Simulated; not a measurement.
# Be chain started as a zigzag under tension and compression, part 2 of 4

Wanted: energy, moment and open channels of the Be chain started as a zigzag from 12 % compression to 30 % stretch.

DFT PBE, plane waves, PAW; relaxation of a chain's period (the session's first sound run).

So far. Step 2 (Relaxation of atoms and period): The cell's length comes to 2.160 Å with no moment. That is -33 % against the start, more than a small adjustment.

### Step 3. Strain along the wire, period over the relaxed period 0.88, k-mesh 1×1×43

This step: DFT PBE, plane waves, PAW; relaxation at a fixed period.

The period is set to 0.88 times the relaxed one and the atoms relax within it: the two rows can move towards or away from each other, so bond angles take up part of the strain.

The cell differs from the one that the last finished run ended in (c 2.160 → 1.901 Å).

input.yaml reads:

```yaml
crystal:
  lattice:
    - [9.0, 0.0, 0.0]
    - [0.0, 7.5, 0.0]
    - [0.0, 0.0, 1.9005478181]
  atoms:
    - { symbol: Be, position: [0.402522054, 0.5, 0.0], spin: 0.5 }
    - { symbol: Be, position: [0.597477946, 0.5, 0.5], spin: 0.5 }
magnetization:
  spin_polarized: true
kpoints:
  mp_grid: { grid: [1, 1, 43] }
scf:
  occupations: { method: fermi_dirac, width: 0.05 }
hamiltonian:
  xc: pbe
relax:
  max_steps: 40
```

Command:

```
$ dft run input.yaml --threads 4 --pin off --max-ram 8192MiB --backend cpu --events-out ev --progress --plain --runs-dir out
```

Numbers of over 12 decimals in the logs are rounded to 6 here.

What it wrote:

```text
[...]
Crystal: 2 atoms, lattice volume = 128.287 Å³
Basis set: ecut = 420 eV, 2509 PW (Γ), exchange–correlation on 128×108×30 points (8 copies of the dense FFT grid, shifted against one another)
Bands: 7, of which v1, the nominal top of the filled ones, is band 2 counted from 1 (1 counted from 0)
Symmetry: 8 space group operations
[...]
k-points: 22 of 43
[...]
Starting moments: Σ|m| = 1 μB on 2 of 2 sites
[...]
SCF iter   1: F=—  HF=-182.799924 eV  |F-HF|=—  |Δ(HF+E_count)|=         —  Δρ=1.78e-2 (↑1.76e-2 ↓1.78e-2)  dr2=3.89e0  dr2_m=1.80e-2  M=0.616 μB ∫|m|=0.616 μB  β_m=0.30  ethr=3.10e-3  ⟨swp⟩=6.9  Hψ=3374  notcnv=0
[...]
SCF iter  20: F=-181.505654 eV  HF=-181.505654 eV  |F-HF|=3.04e-10  |Δ(HF+E_count)|=   2.73e-8  Δρ=2.10e-7 (↑2.10e-7 ↓1.44e-7)  dr2=4.59e-11  dr2_m=2.89e-11  M=0.225 μB ∫|m|=0.225 μB  ethr=4.69e-11  ⟨swp⟩=2.5  Hψ=558  notcnv=0
SCF 1 converged in 20 iterations: F = -181.505654 eV  dr2 = 4.59e-11
[...]
relax step   1: F+E_penalty+E_count = -181.50565359 eV  Δ(F+E_penalty+E_count) = +0.000e0 eV  max|allowed force component| = 4.015e-1 eV/Å  Δτ_max = 0.0000 Å  (20 SCF iters, dr2 threshold 2.50e-6 eV, accepted)
[...]
SCF iter   8: F=-181.515052 eV  HF=-181.515052 eV  |F-HF|=2.62e-9  |Δ(HF+E_count)|=   1.45e-8  Δρ=2.60e-7 (↑2.60e-7 ↓2.13e-7)  dr2=1.56e-10  dr2_m=4.84e-11  M=0.259 μB ∫|m|=0.259 μB  ethr=7.08e-11  ⟨swp⟩=1.0  Hψ=864  notcnv=0
SCF 2 converged in 8 iterations: F = -181.515052 eV  dr2 = 1.56e-10
[...]
relax step   2: F+E_penalty+E_count = -181.51505192 eV  Δ(F+E_penalty+E_count) = -9.398e-3 eV  max|allowed force component| = 2.157e-1 eV/Å  Δτ_max = 0.0153 Å  (8 SCF iters, dr2 threshold 1.01e-5 eV, accepted)
SCF iter   1: F=—  HF=-181.521599 eV  |F-HF|=—  |Δ(HF+E_count)|=         —  Δρ=8.68e-4 (↑7.96e-4 ↓8.68e-4)  dr2=9.16e-3  dr2_m=1.75e-5  M=0.261 μB ∫|m|=0.261 μB  β_m=0.30  ethr=2.53e-3  ⟨swp⟩=2.2  Hψ=1366  notcnv=0  defer=24
[...]
SCF iter   8: F=-181.519099 eV  HF=-181.519099 eV  |F-HF|=1.29e-10  |Δ(HF+E_count)|=   1.20e-8  Δρ=2.40e-7 (↑2.40e-7 ↓1.92e-7)  dr2=6.45e-11  dr2_m=4.90e-11  M=0.265 μB ∫|m|=0.265 μB  ethr=4.31e-12  ⟨swp⟩=1.0  Hψ=929  notcnv=0
SCF 3 converged in 8 iterations: F = -181.519099 eV  dr2 = 6.45e-11
[...]
relax step   3: F+E_penalty+E_count = -181.51909929 eV  Δ(F+E_penalty+E_count) = -4.047e-3 eV  max|allowed force component| = 4.656e-3 eV/Å  Δτ_max = 0.0187 Å  (8 SCF iters, dr2 threshold 2.91e-6 eV, accepted)
[...]
SCF iter   3: F=-181.519099 eV  HF=-181.519099 eV  |F-HF|=2.72e-11  |Δ(HF+E_count)|=  2.93e-10  Δρ=9.78e-8 (↑9.78e-8 ↓9.58e-8)  dr2=9.48e-13  dr2_m=1.08e-11  M=0.265 μB ∫|m|=0.265 μB  ethr=1.00e-12  ⟨swp⟩=1.0  Hψ=829  notcnv=0
SCF 4 converged in 3 iterations: F = -181.519099 eV  dr2 = 9.48e-13
relax step   4: F+E_penalty+E_count = -181.51909929 eV  Δ(F+E_penalty+E_count) = -2.727e-10 eV  max|allowed force component| = 4.665e-3 eV/Å  Δτ_max = 0.0000 Å  (3 SCF iters, accepted)
SCF converged after 3 iterations
Magnetization: 0.2650 μB (2.1325 up, 1.8675 down)
Absolute magnetization: 0.2650 μB (∫|ρ↑−ρ↓|, with the PAW one-centre terms)
[...]
Per-site moments (μB) at R_I (Å): [(0.038981, 0.783976), (0.038981, 0.783976)]
Free energy (F): -181.519099 eV
[...]
Internal energy: -181.505657 eV  (E = F + TS)
E sigma→0 (E₀):  -181.512378 eV
Entropy (-TS):   -0.013442 eV (-6.721 meV/atom)
Fermi energy:    -3.294730 eV
[...]
--- Forces (eV/Å), atoms counted from 1 ---
  atom   1  Be    -0.00466461     0.00000000     0.00000000
  atom   2  Be     0.00466461     0.00000000     0.00000000
  max |Σ_I F_I| component: 0.00e0 eV/Å
--- Relaxed structure (4 steps of the walk, 4 accepted, 0 SCFs on fresh bases) ---
  F+E_penalty+E_count = -181.51909929 eV   max|allowed force component| = 4.665e-3 eV/Å
  atoms:
    - { symbol: Be, position: [0.398748, 0.5, 0.0] }
    - { symbol: Be, position: [0.601252, 0.5, 0.500000] }
```

The job ended after 3.6 s (4 threads of Arm Neoverse V2, shared host; peak memory 0.35 GiB; 13 s of CPU time).

Step by step:

```tsv
step	energy less that of the first step (eV)	largest force component (eV/Å)
1	0.0000	0.4015
2	-0.0094	0.2157
3	-0.0134	0.0047
4	-0.0134	0.0047
```

The run keeps the 8 symmetry operations that it works with, so distortions that break them were not tested.

The atoms that moved most (Å):

```tsv
atom	dx	dy	dz	length
Be1	-0.034	0.000	0.000	0.034
Be2	0.034	0.000	0.000	0.034
```

Final coordinates:

```xyz
2
Lattice="9.0000 0.0000 0.0000 0.0000 7.5000 0.0000 0.0000 0.0000 1.9005" Properties=species:S:1:pos:R:3
Be    3.5887    3.7500    0.0000
Be    5.4113    3.7500    0.9503
```

This step gave:

| Property | Result |
| --- | --- |
| energy at zero smearing | -181.5124 eV |
| total moment | 0.2650 μB |
| absolute moment | 0.2650 μB |

The relaxation ends 6.7 meV an atom lower, with a largest force component of 0.0047 eV/Å.

### Step 4. The chain at a fixed length, period over the relaxed period 0.88, k-mesh 1×1×43

This step: DFT PBE, plane waves, PAW; channels and complex bands of a perfect chain.

The period is set to 0.88 times the relaxed one: the two rows can move towards or away from each other, so bond angles take up part of the strain.

input.yaml, the sections that differ from step 3:

```yaml
crystal:
  lattice:
    - [9.0, 0.0, 0.0]
    - [0.0, 7.5, 0.0]
    - [0.0, 0.0, 1.9005478181]
  atoms:
    - { symbol: Be, position: [0.3987476001, 0.5, 0.0], spin: 0.5 }
    - { symbol: Be, position: [0.6012523999, 0.5, 0.5], spin: 0.5 }
output:
  transmission:
    e_range: [-2, 2]
    de: 0.035
    kmesh: [1, 1]
    reduced_basis: true
    leads: [[0, 0]]
  stress: true
# magnetization, kpoints, scf, hamiltonian: as in step 3
# relax: removed
```

What it wrote:

```text
[...]
Crystal: 2 atoms, lattice volume = 128.287 Å³
Basis set: ecut = 420 eV, 2509 PW (Γ)
Bands: 7, of which v1, the nominal top of the filled ones, is band 2 counted from 1 (1 counted from 0)
Symmetry: 8 space group operations
[...]
k-points: 22 of 43
[...]
Starting moments: Σ|m| = 1 μB on 2 of 2 sites
[...]
SCF iter   1: F=—  HF=-182.662386 eV  |F-HF|=—  |Δ(HF+E_count)|=         —  Δρ=1.71e-2 (↑1.71e-2 ↓1.71e-2)  dr2=3.54e0  dr2_m=1.78e-2  M=0.606 μB ∫|m|=0.606 μB  β_m=0.30  ethr=3.10e-3  ⟨swp⟩=6.9  Hψ=3339  notcnv=0
[...]
SCF iter   2: F=—  HF=-181.937918 eV  |F-HF|=—  |Δ(HF+E_count)|=   7.24e-1  Δρ=1.15e-2 (↑1.15e-2 ↓1.06e-2)  dr2=1.48e0  dr2_m=8.57e-3  M=0.634 μB ∫|m|=0.634 μB  β_m=0.30  ethr=3.10e-3  ⟨swp⟩=2.6  Hψ=931  notcnv=0  defer=24
spin-set hold released at iteration 2 (site moments show no strong build): the magnetisation degrees of freedom join the quasi-Newton model from the next iteration; the mixer history was kept
SCF iter   3: F=—  HF=-181.459245 eV  |F-HF|=—  |Δ(HF+E_count)|=   4.79e-1  Δρ=4.29e-3 (↑4.29e-3 ↓3.40e-3)  dr2=1.08e-1  dr2_m=3.32e-3  M=0.625 μB ∫|m|=0.625 μB  β_m=0.30  ethr=3.10e-3  ⟨swp⟩=2.9  Hψ=678  notcnv=0  defer=24
[...]
SCF iter  13: F=-181.519046 eV  HF=-181.519046 eV  |F-HF|=8.67e-12  |Δ(HF+E_count)|=   2.75e-9  Δρ=8.13e-8 (↑8.13e-8 ↓6.26e-8)  dr2=3.40e-11  dr2_m=3.07e-12  M=0.265 μB ∫|m|=0.265 μB  ethr=3.11e-11  ⟨swp⟩=3.9  Hψ=1065  notcnv=0
SCF 1 converged in 13 iterations: F = -181.519046 eV  dr2 = 3.40e-11
[...]
transmission: 6 of 36 steps passed
transmission: 9 of 36 steps passed
[...]
transmission: 36 of 36 steps passed
SCF converged after 13 iterations
Magnetization: 0.2651 μB (2.1325 up, 1.8675 down)
Absolute magnetization: 0.2651 μB (∫|ρ↑−ρ↓|, with the PAW one-centre terms)
[...]
Per-site moments (μB) at R_I (Å): [(0.038988, 0.783976), (0.038988, 0.783976)]
Free energy (F): -181.519046 eV
[...]
Internal energy: -181.505607 eV  (E = F + TS)
E sigma→0 (E₀):  -181.512327 eV
Entropy (-TS):   -0.013439 eV (-6.720 meV/atom)
Fermi energy:    -3.294911 eV
[...]
--- Stress (GPa, compression-positive) ---
        0.080240       0.000000       0.000000
        0.000000       0.083857       0.000000
        0.000000       0.000000       7.850972
  P = ⅓ Tr σ = 2.6717 GPa (26.717 kbar)
--- Band table (eV; the first three rows and the last of 44) ---
[...]
--- Transmission ---
  basis      : 595 plane waves across, 3 finite elements along
  points     : 1, standing for a mesh of 1 x 1
  filling    : by the input's occupations and mesh, since the crystals that have channels conduct as metals do. If one of these is a semiconductor, that mesh has misplaced its level
  energies   : 115 from -2.000000 to 1.990000 eV about the Fermi level, 0.035000 eV apart; the leads are filled to 0.000000 eV, and channels, transmission and decay are at -0.005000 eV
  crystal 0  : Be2, at the sites [0, 0], period 1.9005 Å: whole cells are its period
    offset         : up to 0.0000 Å between an atom of the period and one for which it stands
    filled         : 1.0 meV under the level at which it is neutral
    channels       : 4.000000e0 up, 3.000000e0 down
    conductance    : 4.0219e14 S/m² at 300 K; may be off by some 0.0 % by where its bands' edges are placed, 0.0 % from the distance to neutral
```

The job ended after 25 s (4 threads; peak memory 0.54 GiB; 79 s of CPU time).

In the SCF lines HF is the Harris–Foulkes energy and dr2 the Hartree energy of the density residual, in eV; the loop may stop once dr2 is under the threshold and the program's other checks hold. Hψ counts applications of the Hamiltonian.

Numbers from this step:

```
energy at zero smearing                                   : -181.5123 eV
total moment                                              : 0.2651 μB
absolute moment                                           : 0.2651 μB
channels at the energy nearest the Fermi level, spin up   : 4
channels at the energy nearest the Fermi level, spin down : 3
conductance of the lead as this run defines it            : 3.504 G₀
band gap                                                  : 0 eV
```

Open channels of the lead against energy, zero at the Fermi level:

```tsv
energy (eV)	spin up	spin down
-2.000	2	1
-1.895	2	1
-1.790	2	2
-1.685	2	2
-1.615	2	2
-1.510	2	2
-1.405	2	2
-1.300	2	2
-1.195	2	2
-1.090	2	2
-0.985	2	2
-0.915	2	2
-0.810	2	2
-0.705	3	2
-0.600	3	3
-0.495	3	3
-0.390	3	3
-0.285	3	3
-0.215	4	3
-0.110	4	3
-0.005	4	3
0.100	4	3
0.205	4	4
0.310	4	4
0.415	2	4
0.485	2	4
0.590	2	4
0.695	2	2
0.800	2	2
0.905	2	2
1.010	2	2
1.115	2	2
1.185	2	2
1.290	2	2
1.395	2	2
1.500	2	2
1.605	2	2
1.710	2	2
1.815	2	2
1.885	2	2
```

At the computed energy nearest the Fermi level there are 4 spin-up and 3 spin-down channels, and the thermal average gives 3.50 G₀.

### Step 5. At a strained period, period over the relaxed period 0.92, k-mesh 1×1×41

This step: DFT PBE, plane waves, PAW; relaxation at a fixed period.

The period is set to 0.92 times the relaxed one and the atoms relax within it: the two rows can move towards or away from each other, so bond angles take up part of the strain.

The cell differs from the one that the last finished run ended in (c 1.901 → 1.987 Å).

input.yaml, the sections that differ from step 4:

```yaml
crystal:
  lattice:
    - [9.0, 0.0, 0.0]
    - [0.0, 7.5, 0.0]
    - [0.0, 0.0, 1.9869363553]
  atoms:
    - { symbol: Be, position: [0.402522054, 0.5, 0.0], spin: 0.5 }
    - { symbol: Be, position: [0.597477946, 0.5, 0.5], spin: 0.5 }
kpoints:
  mp_grid: { grid: [1, 1, 41] }
relax:
  max_steps: 40
# magnetization, scf, hamiltonian: as in step 4
# output: removed
```

What it wrote:

```text
[...]
Crystal: 2 atoms, lattice volume = 134.118 Å³
Basis set: ecut = 420 eV, 2641 PW (Γ), exchange–correlation on 128×108×30 points (8 copies of the dense FFT grid, shifted against one another)
Bands: 7, of which v1, the nominal top of the filled ones, is band 2 counted from 1 (1 counted from 0)
Symmetry: 8 space group operations
[...]
k-points: 21 of 41
[...]
--- Forces (eV/Å), atoms counted from 1 ---
  atom   1  Be    -0.00387579     0.00000000     0.00000000
  atom   2  Be     0.00387579     0.00000000     0.00000000
  max |Σ_I F_I| component: 0.00e0 eV/Å
--- Relaxed structure (4 steps of the walk, 4 accepted, 0 SCFs on fresh bases) ---
  F+E_penalty+E_count = -181.74477604 eV   max|allowed force component| = 3.876e-3 eV/Å
  atoms:
    - { symbol: Be, position: [0.400354, 0.5, 0.0] }
    - { symbol: Be, position: [0.599646, 0.5, 0.500000] }
[key lines of the parts left out:]
SCF converged after 3 iterations
Magnetization: -0.0000 μB (2.0000 up, 2.0000 down)
Free energy (F): -181.744776 eV
Fermi energy:    -3.137103 eV
```

Run time: 4 s. Hardware: 4 threads; peak memory 0.36 GiB.

Step by step:

```tsv
step	energy less that of the first step (eV)	largest force component (eV/Å)
1	0.0000	0.2221
2	-0.0031	0.1137
3	-0.0043	0.0039
4	-0.0043	0.0039
```

The run keeps the 8 symmetry operations that it works with, so distortions that break them were not tested.

The atoms that moved most (Å):

```tsv
atom	dx	dy	dz	length
Be1	-0.020	0.000	0.000	0.020
Be2	0.020	0.000	0.000	0.020
```

Final coordinates:

```xyz
2
Lattice="9.0000 0.0000 0.0000 0.0000 7.5000 0.0000 0.0000 0.0000 1.9869" Properties=species:S:1:pos:R:3
Be    3.6032    3.7500    0.0000
Be    5.3968    3.7500    0.9935
```

The relaxation ends 2.2 meV an atom lower, with a largest force component of 0.0039 eV/Å. The starting moments have collapsed: the run ends non-magnetic.

### Step 6. At a set period, period over the relaxed period 0.92, k-mesh 1×1×41

This step: DFT PBE, plane waves, PAW; channels and complex bands of a perfect chain.

The period is set to 0.92 times the relaxed one: the two rows can move towards or away from each other, so bond angles take up part of the strain.

input.yaml, the sections that differ from step 5:

```yaml
crystal:
  lattice:
    - [9.0, 0.0, 0.0]
    - [0.0, 7.5, 0.0]
    - [0.0, 0.0, 1.9869363553]
  atoms:
    - { symbol: Be, position: [0.4003543991, 0.5, 0.0], spin: 0.5 }
    - { symbol: Be, position: [0.5996456009, 0.5, 0.5], spin: 0.5 }
output:
  transmission:
    e_range: [-2, 2]
    de: 0.035
    kmesh: [1, 1]
    reduced_basis: true
    leads: [[0, 0]]
  stress: true
# magnetization, kpoints, scf, hamiltonian: as in step 5
# relax: removed
```

What it wrote:

```text
[...]
Crystal: 2 atoms, lattice volume = 134.118 Å³
Basis set: ecut = 420 eV, 2641 PW (Γ)
Bands: 7, of which v1, the nominal top of the filled ones, is band 2 counted from 1 (1 counted from 0)
Symmetry: 8 space group operations
[...]
k-points: 21 of 41
[...]
Starting moments: Σ|m| = 1 μB on 2 of 2 sites
[...]
--- Transmission ---
  basis      : 595 plane waves across, 3 finite elements along
  points     : 1, standing for a mesh of 1 x 1
[...]
crystal 0  : Be2, at the sites [0, 0], period 1.9869 Å: whole cells are its period
[...]
filled         : 14.7 meV under the level at which it is neutral
    channels       : 3.000000e0 up, 3.000000e0 down
[...]
[key lines of the parts left out:]
SCF converged after 18 iterations
Magnetization: -0.0000 μB (2.0000 up, 2.0000 down)
Free energy (F): -181.744728 eV
Fermi energy:    -3.137201 eV
P = ⅓ Tr σ = 1.6610 GPa (16.610 kbar)
```

The job ended after 23 s (4 threads; peak memory 0.48 GiB).

At the computed energy nearest the Fermi level there are 3 spin-up and 3 spin-down channels, and the thermal average gives 3.17 G₀.

For the conductance of the lead as this run defines it, step 4 gave 3.50 G₀; this run, with period over the relaxed period 0.92 and k-mesh 1×1×41, gives 3.17 G₀ (-10 %).

### Step 7. Strain along the wire, period over the relaxed period 0.96, k-mesh 1×1×39

This step: DFT PBE, plane waves, PAW; relaxation at a fixed period.

The period is set to 0.96 times the relaxed one and the atoms relax within it: the two rows can move towards or away from each other, so bond angles take up part of the strain.

The cell differs from the one that the last finished run ended in (c 1.987 → 2.073 Å).

input.yaml, the sections that differ from step 6:

```yaml
crystal:
  lattice:
    - [9.0, 0.0, 0.0]
    - [0.0, 7.5, 0.0]
    - [0.0, 0.0, 2.0733248925]
  atoms:
    - { symbol: Be, position: [0.402522054, 0.5, 0.0], spin: 0.5 }
    - { symbol: Be, position: [0.597477946, 0.5, 0.5], spin: 0.5 }
kpoints:
  mp_grid: { grid: [1, 1, 39] }
relax:
  max_steps: 40
# magnetization, scf, hamiltonian: as in step 6
# output: removed
```

What it wrote:

```text
[...]
Crystal: 2 atoms, lattice volume = 139.949 Å³
Basis set: ecut = 420 eV, 2753 PW (Γ), exchange–correlation on 128×108×30 points (8 copies of the dense FFT grid, shifted against one another)
Bands: 7, of which v1, the nominal top of the filled ones, is band 2 counted from 1 (1 counted from 0)
Symmetry: 8 space group operations
[...]
k-points: 20 of 39
[...]
--- Forces (eV/Å), atoms counted from 1 ---
  atom   1  Be    -0.00105238     0.00000000     0.00000000
  atom   2  Be     0.00105238     0.00000000     0.00000000
  max |Σ_I F_I| component: 0.00e0 eV/Å
--- Relaxed structure (4 steps of the walk, 4 accepted, 0 SCFs on fresh bases) ---
  F+E_penalty+E_count = -181.86824874 eV   max|allowed force component| = 1.052e-3 eV/Å
  atoms:
    - { symbol: Be, position: [0.401483, 0.5, 0.0] }
    - { symbol: Be, position: [0.598517, 0.5, 0.500000] }
[key lines of the parts left out:]
SCF converged after 2 iterations
Magnetization: 0.0000 μB (2.0000 up, 2.0000 down)
Free energy (F): -181.868249 eV
Fermi energy:    -3.085232 eV
```

Elapsed: 3.7 s, on 4 threads; peak memory 0.35 GiB.

The steps of the relaxation:

```tsv
step	energy less that of the first step (eV)	largest force component (eV/Å)
1	0.0000	0.1046
2	-0.0008	0.0493
3	-0.0010	0.0011
4	-0.0010	0.0011
```

Forces are held to the 8 operations that the run works with; a distortion that breaks them can't arise in this run.

Final coordinates:

```
Be
1.0
     9.00000    0.00000    0.00000
     0.00000    7.50000    0.00000
     0.00000    0.00000    2.07332
Be
2
Direct
  0.40148 0.50000 0.00000
  0.59852 0.50000 0.50000
```

The relaxation ends 0.5 meV an atom lower, with a largest force component of 0.0011 eV/Å. The starting moments have collapsed: the run ends non-magnetic.

### Step 8. The chain at a fixed length, period over the relaxed period 0.96, k-mesh 1×1×39

This step: DFT PBE, plane waves, PAW; channels and complex bands of a perfect chain.

The period is set to 0.96 times the relaxed one: the two rows can move towards or away from each other, so bond angles take up part of the strain.

input.yaml, the sections that differ from step 7:

```yaml
crystal:
  lattice:
    - [9.0, 0.0, 0.0]
    - [0.0, 7.5, 0.0]
    - [0.0, 0.0, 2.0733248925]
  atoms:
    - { symbol: Be, position: [0.4014830759, 0.5, 0.0], spin: 0.5 }
    - { symbol: Be, position: [0.5985169241, 0.5, 0.5], spin: 0.5 }
output:
  transmission:
    e_range: [-2, 2]
    de: 0.035
    kmesh: [1, 1]
    reduced_basis: true
    leads: [[0, 0]]
  stress: true
# magnetization, kpoints, scf, hamiltonian: as in step 7
# relax: removed
```

What it wrote:

```text
[...]
Crystal: 2 atoms, lattice volume = 139.949 Å³
Basis set: ecut = 420 eV, 2753 PW (Γ)
Bands: 7, of which v1, the nominal top of the filled ones, is band 2 counted from 1 (1 counted from 0)
Symmetry: 8 space group operations
[...]
k-points: 20 of 39
[...]
Starting moments: Σ|m| = 1 μB on 2 of 2 sites
[...]
--- Transmission ---
  basis      : 595 plane waves across, 3 finite elements along
  points     : 1, standing for a mesh of 1 x 1
[...]
crystal 0  : Be2, at the sites [0, 0], period 2.0733 Å: whole cells are its period
[...]
filled         : 2.4 meV under the level at which it is neutral
    channels       : 3.000000e0 up, 3.000000e0 down
[...]
[key lines of the parts left out:]
SCF converged after 15 iterations
Magnetization: 0.0000 μB (2.0000 up, 2.0000 down)
Free energy (F): -181.868224 eV
Fermi energy:    -3.085304 eV
P = ⅓ Tr σ = 0.7856 GPa (7.856 kbar)
```

It took 25 s on 4 threads; peak memory 0.46 GiB.

At the computed energy nearest the Fermi level there are 3 spin-up and 3 spin-down channels, and the thermal average gives 3.00 G₀.

For the conductance of the lead as this run defines it, step 4 gave 3.50 G₀; this run, with period over the relaxed period 0.96 and k-mesh 1×1×39, gives 3.00 G₀ (-14 %).

(Part 2 of 4 ends here.)

[Logs are printed without paths, hosts, clocks, repeated set-up lines and the standing remarks that a program may print on its own settings, such as how far it seeks lower states.]

[Hosts, paths, dates, database ids (printed as entryN), source tags and the programs' standing remarks are cut or masked in the printed files.]
